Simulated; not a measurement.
# GaH3 (model cell, started as ReO3 type): following an unstable mode

Which phase does GaH3 (model cell, started as ReO3 type) fall into along its unstable mode, and how much energy does it gain?

Main program and level: unnamed code; DFT LDA, scalar-relativistic, plane waves, PAW.

Most raw output is cut from this account.

The structure was built from a prototype and need not be the compound's stable phase.

### 1. The starting structure

The structure is cubic, space group Pm-3m (No. 221). The conventional cell has a = 3.438 Å, b = 3.438 Å, c = 3.438 Å, α = 90.00°, β = 90.00°, γ = 90.00°. Nearest to Ga lie 6 H at 1.72 Å. H has 2 Ga at 1.72 Å nearest. Farther neighbours are not listed.

### 2. The dispersion

The cell comes from relaxations at this level that are not shown. Stability and thermal properties need the whole zone. Linear response on a 2×2×2 q mesh gives force constants as far as a supercell of that size would.

input.yaml reads:

```yaml
crystal:
  lattice:
    - [3.4375096482, 0.0, 0.0]
    - [0.0, 3.4375096482, 0.0]
    - [0.0, 0.0, 3.4375096482]
  atoms:
    - { symbol: Ga, position: [0.0, 0.0, 0.0] }
    - { symbol: H, position: [0.5, 0.0, 0.0] }
    - { symbol: H, position: [0.0, 0.5, 0.0] }
    - { symbol: H, position: [0.0, 0.0, 0.5] }
kpoints:
  mp_grid: { grid: [10, 10, 10] }
hamiltonian:
  xc: lda
scf:
  occupations: { method: methfessel_paxton, width: 0.15 }
output:
  eigenvalues: true
phonons:
  method: dfpt
  qmesh: [2, 2, 2]
  temperatures: { t_max: 1000, t_step: 50 }
  qpath:
    path:
      - [[0.0, 0.0, 0.0], [0.0, 0.5, 0.0], [0.5, 0.5, 0.0], [0.0, 0.0, 0.0], [0.5, 0.5, 0.5], [0.0, 0.5, 0.0]]
      - [[0.5, 0.5, 0.5], [0.5, 0.5, 0.0]]
    npoints: 10
```

Started as:

```console
> dft run input.yaml --threads 4 --pin off --max-ram 7168MiB --backend cpu --events-out ev --progress --plain --runs-dir out
```

The job ended after 29 s (4 threads of Arm Neoverse V2, shared host; peak memory 0.55 GiB; 1.8 min of CPU time).

This step gave:

- volume per atom: 10.15 Å³
- gap on the k-mesh: 0 eV
- sum-rule residual before enforcement: 2.72e-6 eV/Å²
- lowest frequency on the path: -121.2 cm⁻¹
- point group: m-3m
- highest frequency on the path or at a solved wavevector: 1836 cm⁻¹
- highest optical mode at the zone centre (no LO-TO term): 1674 cm⁻¹
- lowest optical zone-centre mode: 345.4 cm⁻¹
- lowest mode on the q mesh (acoustic modes at Γ apart): -121.2 cm⁻¹

Frequencies (cm⁻¹) solved at each irreducible wavevector; negative means imaginary. Frequencies by wavevector, by row:

```csv
q in reciprocal lattice units,star,mode 1,mode 2,mode 3,mode 4,mode 10,mode 11,mode 12
0 0 0,1,0,0,0,345.4,1674,1674,1674
0 0 -0.5,3,61.6,61.6,222.2,414,1511,1657,1657
0 -0.5 -0.5,3,-121.2,74.3,228.9,228.9,1038,1638,1742
-0.5 -0.5 -0.5,1,-69.4,-69.4,-69.4,246.4,1278,1278,1836
```

Interpolated from a 2×2×2 q mesh, rough between the solved points. The phonon branches at the labelled points (cm⁻¹):

```csv
point,branch 1,branch 2,branch 3,branch 4,branch 9,branch 10,branch 11,branch 12
Γ,0,0,0,345,473,1674,1674,1674
halfway,49,49,153,397,528,1598,1666,1666
X,62,62,222,414,646,1511,1657,1657
halfway,70,159,221,307,753,1265,1648,1727
M,-121,74,229,229,798,1038,1638,1742
halfway,62,137,167,356,676,1419,1657,1720
Γ,0,0,0,345,473,1674,1674,1674
halfway,150,150,176,361,676,1441,1441,1795
R,-69,-69,-69,246,762,1278,1278,1836
halfway,163,174,222,289,751,1270,1463,1805
X,62,62,222,414,646,1511,1657,1657
jump to R,-69,-69,-69,246,762,1278,1278,1836
halfway,-99,179,230,230,780,1164,1434,1818
M,-121,74,229,229,798,1038,1638,1742
```

Symmetry leaves 4 wavevectors to solve. The lowest mode among them, the acoustic zeros apart, lies at q = (0, -0.5, -0.5) and is imaginary, 121.2i cm⁻¹, so the energy falls along it.

### 3. The mode frozen in, largest atomic shift 0 Å

The mode followed lies at q = (-0.5, -0.5, -0.5) with frequency 69.4i cm⁻¹ and is 3-fold degenerate, one of the unstable modes though not the softest. At small amplitude the distorted cell has space group no. 167 by a symmetry search on the positions. The undistorted cell that holds it gives the zero of energy on the same k mesh.

System of this step: GaH3 (model cell, started as ReO3 type). Symmetry: Pm-3m, No. 221, cubic system. Conventional cell: a = 3.438 Å, b = 3.438 Å, c = 3.438 Å, α = 90.00°, β = 90.00°, γ = 90.00°. Ga has 6 H at 1.72 Å nearest. Nearest to H lie 2 Ga at 1.72 Å. Farther neighbours are not listed.

input.yaml reads:

```yaml
crystal:
  lattice:
    - [3.4375096482, 3.4375096482, 0.0]
    - [3.4375096482, 0.0, 3.4375096482]
    - [3.4375096482, 0.0, -3.4375096482]
  atoms:
    - { symbol: Ga, position: [0.0, 0.0, 0.0] }
    - { symbol: Ga, position: [0.0, 0.5, 0.5] }
    - { symbol: H, position: [0.0, 0.75, 0.75] }
    - { symbol: H, position: [0.0, 0.25, 0.25] }
    - { symbol: H, position: [0.5, 0.75, 0.75] }
    - { symbol: H, position: [0.5, 0.25, 0.25] }
    - { symbol: H, position: [0.0, 0.75, 0.25] }
    - { symbol: H, position: [0.0, 0.25, 0.75] }
kpoints:
  mp_grid: { grid: [10, 10, 10] }
hamiltonian:
  xc: lda
scf:
  occupations: { method: methfessel_paxton, width: 0.15 }
output:
  forces: true
  stress: true
  eigenvalues: true
```

Elapsed: 1.3 s, on 4 threads; peak memory 0.38 GiB; 4.7 s of CPU time.

This step gave:

- pressure: -0.1224 GPa
- energy from the undistorted cell: 0 meV/atom

The run ends at a pressure of -0.12 GPa.

### 4. The mode frozen in, largest atomic shift 0.08 Å

The atoms are moved along the unstable eigenvector, the largest shift by 0.08 Å, with the cell fixed.

input.yaml, the sections that differ from step 3:

```yaml
crystal:
  lattice:
    - [3.4375096482, 3.4375096482, 0.0]
    - [3.4375096482, 0.0, 3.4375096482]
    - [3.4375096482, 0.0, -3.4375096482]
  atoms:
    - { symbol: Ga, position: [0.0, 0.0, 0.0] }
    - { symbol: Ga, position: [0.0, 0.5, 0.5] }
    - { symbol: H, position: [0.0164562571, 0.75, 0.7335437429] }
    - { symbol: H, position: [-0.0164562571, 0.25, 0.2664562571] }
    - { symbol: H, position: [0.5, 0.7664562571, 0.75] }
    - { symbol: H, position: [0.5, 0.2335437429, 0.25] }
    - { symbol: H, position: [0.0164562571, 0.7335437429, 0.2335437429] }
    - { symbol: H, position: [-0.0164562571, 0.2664562571, 0.7664562571] }
# kpoints, hamiltonian, scf, output: as in step 3
```

Run time: 2.8 s. Hardware: 4 threads; peak memory 0.46 GiB; 10 s of CPU time.

Numbers from this step:

```
pressure                         : -0.2923 GPa
energy from the undistorted cell : -0.056 meV/atom
```

The energy, extrapolated to zero smearing, is -0.06 meV/atom against the undistorted cell.

The run ends at a pressure of -0.29 GPa, with forces up to 0.0011 eV/Å.

### 5. Energy along the mode, all amplitudes (two of the runs are shown above)

An imaginary frequency means negative curvature, so the energy should fall and then rise again as anharmonic terms take over.

Numbers from this step:

```
depth at the lowest point sampled  : 0.056 meV/atom
largest atomic shift at that point : 0.08 Å
```

The energy from the parent by largest atomic shift:

```csv
largest atomic shift (Å),energy from the parent (meV/atom)
0.000,0
0.040,-0.018
0.080,-0.056
0.140,-0.037
0.220,0.605
0.320,3.68
0.450,14.5
```

Displacement at unit largest shift by atom:

```csv
atom,x (Å),y (Å),z (Å),size
Ga1,0.000,0.000,0.000,0.000
Ga2,0.000,0.000,0.000,0.000
H3,0.000,0.707,0.707,1.000
H4,0.000,-0.707,-0.707,1.000
H5,0.707,0.000,0.707,1.000
H6,-0.707,0.000,-0.707,1.000
H7,-0.707,0.707,0.000,1.000
H8,0.707,-0.707,0.000,1.000
```

The lowest of the steps tried is at 0.08 Å, 0.056 meV/atom below the parent; the bottom of the well need not coincide with a step.

### 6. Relaxing from the distorted cell

Starting from the lowest point found, all atoms and the cell are let go, so that strain and other modes of the same symmetry can join in.

input.yaml: that of step 4 with these lines changed.

```diff
@@ -24 +24,6 @@
   eigenvalues: true
+relax:
+  adjacent_minimum: "off"
+  f_tol: 0.002
+  max_steps: 120
+  cell: { stress_tol: 0.03 }
```

The job ended after 47 s (4 threads; peak memory 0.5 GiB; 3 min of CPU time).

The steps of the relaxation:

```csv
step,energy less that of the first step (eV),largest force component (eV/Å),pressure (GPa),volume (Å³)
1,0.0000,0.0008,-0.29,81.24
2,-0.0007,0.0019,-0.06,80.92
3,-0.0008,0.0023,0.02,80.81
4,-0.0020,0.0028,-0.01,80.52
5,-0.0030,0.0040,0.10,80.13
6,-0.0134,0.0024,-0.77,77.69
7,-0.0123,0.0649,-3.14,74.84
8,-0.0292,0.0006,-1.06,75.49
9,-0.0465,0.0132,-1.47,73.06
10,-0.0703,0.0324,-1.46,68.38
11,-0.0792,0.0151,0.38,66.24
12,-0.0800,0.0002,0.02,66.12
13*,-0.0718,0.0000,-0.08,66.12
14,-0.0722,0.0003,0.00,65.89
15*,-0.0719,0.0003,0.00,65.89
```

Relaxation steps marked * repeat the geometry before them on a plane-wave basis chosen anew for their cell, so energy and pressure can jump there. Relaxation step 7 was tried and not accepted.

The run keeps the 12 symmetry operations that it works with, so distortions that break them were not tested.

```csv
"conventional cell, symmetrised",before,after,change
a (Å),4.861,4.384,-9.8 %
b (Å),4.861,4.384,-9.8 %
c (Å),11.908,11.874,-0.3 %
volume (Å³/atom),10.15,8.24,-18.9 %
```

The atoms that moved most (Å, as changes of fractional coordinates times the final cell):

```csv
atom,dx,dy,dz,length
H8,0.408,-0.408,0.000,0.578
H5,0.408,0.000,0.408,0.578
H3,0.000,0.408,0.408,0.578
H4,0.000,-0.408,-0.408,0.578
H6,-0.408,0.000,-0.408,0.578
H7,-0.408,0.408,0.000,0.578
```

This step gave:

```yaml
pressure: -0.002317 GPa
volume_per_atom: 8.237 Å³
```

The distorted start has space group R-3c; the relaxation ends in R-3c.

### 7. The new phase in its own primitive cell

The relaxed structure is symmetrised, reduced to its primitive cell and relaxed tightly, as its phonons need.

input.yaml reads:

```yaml
crystal:
  lattice:
    - [2.1922473578, 1.2656946022, 3.958058783]
    - [-2.1922473578, 1.2656946022, 3.958058783]
    - [0.0, -2.5313892044, 3.958058783]
  atoms:
    - { symbol: Ga, position: [0.0, 0.0, 0.0] }
    - { symbol: Ga, position: [0.5, 0.5, 0.5] }
    - { symbol: H, position: [0.75, 0.3981983522, 0.1018016478] }
    - { symbol: H, position: [0.25, 0.6018016478, 0.8981983522] }
    - { symbol: H, position: [0.8981983522, 0.25, 0.6018016478] }
    - { symbol: H, position: [0.1018016478, 0.75, 0.3981983522] }
    - { symbol: H, position: [0.6018016478, 0.8981983522, 0.25] }
    - { symbol: H, position: [0.3981983522, 0.1018016478, 0.75] }
kpoints:
  mp_grid: { grid: [9, 9, 9] }
hamiltonian:
  xc: lda
scf:
  occupations: { method: methfessel_paxton, width: 0.15 }
output:
  forces: true
  stress: true
  eigenvalues: true
relax:
  adjacent_minimum: "off"
  f_tol: 0.001
  max_steps: 60
  cell: { stress_tol: 0.01 }
```

Elapsed: 5.2 s, on 4 threads; peak memory 0.42 GiB.

Little changed from the start: no atom moved by 0.005 Å and no cell edge by 0.1 %.

This step gave:

| Quantity | Value |
| --- | --- |
| pressure | 0.001720 GPa |

The largest force component left is 0.23 meV/Å and the pressure is 0.002 GPa, within the tolerances set. The cell now holds 8.24 Å³/atom.

### 8. Modes of the new phase, k-mesh 9×9×9

A relaxed structure may still be a saddle point, so its zone-centre modes are computed. No field response is asked, since the mesh shows no gap.

input.yaml reads:

```yaml
crystal:
  lattice:
    - [2.1920027886, 1.2655534001, 3.9591646606]
    - [-2.1920027886, 1.2655534001, 3.9591646606]
    - [0.0, -2.5311068002, 3.9591646606]
  atoms:
    - { symbol: Ga, position: [0.0, 0.0, 0.0] }
    - { symbol: Ga, position: [0.5, 0.5, 0.5] }
    - { symbol: H, position: [0.75, 0.3982110693, 0.1017889307] }
    - { symbol: H, position: [0.25, 0.6017889307, 0.8982110693] }
    - { symbol: H, position: [0.8982110693, 0.25, 0.6017889307] }
    - { symbol: H, position: [0.1017889307, 0.75, 0.3982110693] }
    - { symbol: H, position: [0.6017889307, 0.8982110693, 0.25] }
    - { symbol: H, position: [0.3982110693, 0.1017889307, 0.75] }
kpoints:
  mp_grid: { grid: [9, 9, 9] }
hamiltonian:
  xc: lda
scf:
  occupations: { method: methfessel_paxton, width: 0.15 }
output:
  eigenvalues: true
phonons:
  method: dfpt
```

It took 67 s on 4 threads; peak memory 1.8 GiB.

This step gave:

| Property | Result |
| --- | --- |
| sum-rule residual before enforcement | 1.20e-5 eV/Å² |
| point group | -3m |
| highest optical mode at the zone centre (no LO-TO term) | 1743 cm⁻¹ |
| lowest optical zone-centre mode | 122.0 cm⁻¹ |

Patterns of degenerate modes are one choice out of their space. Modes at Γ, with each element's share of the kinetic energy:

```csv
mode,frequency (cm⁻¹),symmetry,Ga %,H %
1,0.0,acoustic,96,4
2,0.0,acoustic,96,4
3,0.0,acoustic,96,4
4,122.0,Eu,94,6
5,122.0,Eu,94,6
6,193.9,A1u,97,3
7,351.7,A2u,4,96
8,361.3,Eg,0,100
9,361.3,Eg,0,100
10,514.7,Eu,4,96
11,514.7,Eu,4,96
12,761.0,A2g,0,100
13,761.9,A1g,0,100
14,766.9,Eu,6,94
15,766.9,Eu,6,94
16,871.4,Eg,0,100
17,871.4,Eg,0,100
18,899.4,A1u,3,97
19,978.2,Eg,0,100
20,978.2,Eg,0,100
21,1477.2,A2u,0,100
22,1526.2,Eu,0,100
23,1526.2,Eu,0,100
24,1743.4,A2g,0,100
```

Displacements in mode 5 (122.0 cm⁻¹), the largest set to 1:
```
Ga1  0.73 -0.03  0.00
Ga2 -0.72  0.10  0.00
H3   0.26 -0.95 -0.15
H4   0.26 -0.95 -0.15
H5  -0.36 -1.00 -0.11
H6  -0.36 -1.00 -0.11
H7  -0.10 -0.44  0.25
H8  -0.10 -0.44  0.25
```

Displacements in mode 23 (1526.2 cm⁻¹), the largest set to 1:
```
Ga1  0.01  0.00  0.00
Ga2  0.00  0.01  0.00
H3  -0.81 -0.43  1.00
H4  -0.81 -0.43  1.00
H5  -0.16  0.50 -0.42
H6  -0.16  0.50 -0.42
H7   0.31 -0.53 -0.58
H8   0.31 -0.53 -0.58
```

Before it was imposed, the acoustic sum rule was missed by 1.2e-5 eV/Å². Small misses are needed for a sound result but don't prove that mesh and cutoff are converged. The lowest optical mode is real, 122 cm⁻¹.

### 9. Summary of results

```
unstable mode of the parent                                                      : q = (-0.5, -0.5, -0.5), 69i cm⁻¹
depth at the lowest point sampled                                                : 0.056 meV/atom
largest atomic shift at that point                                               : 0.08 Å
space group reached (within 0.01 Å)                                              : R-3c
energy gained over the parent (first relaxation, on the mesh of the frozen mode) : 9.04 meV/atom
volume per atom, phase reached                                                   : 8.24 Å³
lowest optical zone-centre mode, phase reached                                   : 122 cm⁻¹
highest optical mode at the zone centre (no LO-TO term), phase reached           : 1743 cm⁻¹
```

**Reading.** Along this mode the structure falls into R-3c, 9.04 meV/atom below the parent. At the parent's cell the well is 0.056 meV/atom deep on the steps tried, with its lowest point at a shift of 0.08 Å. Relaxing atoms and cell changes the gain by +8.99 meV/atom against the lowest step (energies at zero smearing). Most of the total comes from this relaxation. The new phase has no imaginary mode at the zone centre of its cell; other wavevectors were not checked. How so shallow a well moves with the k mesh was not tested. Of the 4 patterns followed to their end from this parent, this one ends 1.66 meV/atom above the lowest, Imma. Each path keeps the symmetry of its pattern, so a lower phase may lie along a pattern not tried. The q mesh stands for a supercell only 6.9 Å across, so branches between the solved wavevectors are rough. With no gap, or one that is small against the smearing, the frequencies hang on the k mesh and the smearing, most of all near Kohn anomalies. The starting cell was built on a prototype and not taken from a measurement, so the phase need not exist.

[Logs are printed without paths, hosts, clocks, repeated set-up lines and the standing remarks that a program may print on its own settings, such as how far it seeks lower states.]

[Hosts, paths, dates, database ids (printed as entryN), source tags and the programs' standing remarks are cut or masked in the printed files.]
